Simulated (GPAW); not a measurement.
STM contrast on B/Ir(110). The cell holds 6 atoms: 5 Ir and 1 B. Cell: a = 3.840 Å, b = 2.715 Å, c = 24.604 Å, α = 90.0°, β = 90.0°, γ = 90.0°. Vacuum lies along c. The calculation used GPAW, PAW setups; slab in vacuum (and 1 further level or step) in GPAW 26.7.0, with mode pw, cutoff 500 eV, PBE, k mesh (8, 12), fermi-dirac smearing, smearing width 0.1 eV, nbands 200, dipole on, probe 6.8 Å, height 3.5 Å, STM (-1.5, 2) V in one of its runs. The work function, upper and lower face is 5.804 and 5.002 eV and the dipole along the normal is -0.0462 e Å. The corrugation at -1.5 V is 0.137 Å and the corrugation at 2 V is 0.271 Å. It took 3 runs, 1.8 h in all on 1 thread of Arm Neoverse V2, shared host (the runs of this entry). The corrugation at constant current is largest at 2 V, where the tip height varies by 0.27 Å over the cell. Negative sample bias images filled states, positive bias empty ones. The two faces differ by 0.80 eV, the step that the slab's dipole makes (e p/(ε0 A) gives 0.80 eV), so the dipole layer is needed. The images are of Tersoff-Hamann type: an s-wave tip, no tip-sample forces, heights closer than in a microscope. The in-plane lattice was kept as typed, which isn't the functional's own and leaves some strain; spin-orbit coupling and temperature are left out.

```
Ir B
1.0
     3.84000    0.00000    0.00000
     0.00000    2.71529    0.00000
     0.00000    0.00000   24.60365
Ir B
5 1
Direct
  0.00000 0.00000 0.36580
  0.50000 0.50000 0.42098
  0.00000 0.00000 0.47616
  0.50000 0.50000 0.53484
  0.00000 0.00000 0.58737
  0.50000 0.00000 0.61155
```

[Logs are printed without paths, hosts, clocks, repeated set-up lines and the standing remarks that a program may print on its own settings, such as how far it seeks lower states.]

[Hosts, paths, dates, database ids (printed as entryN), source tags and the programs' standing remarks are cut or masked in the printed files.]
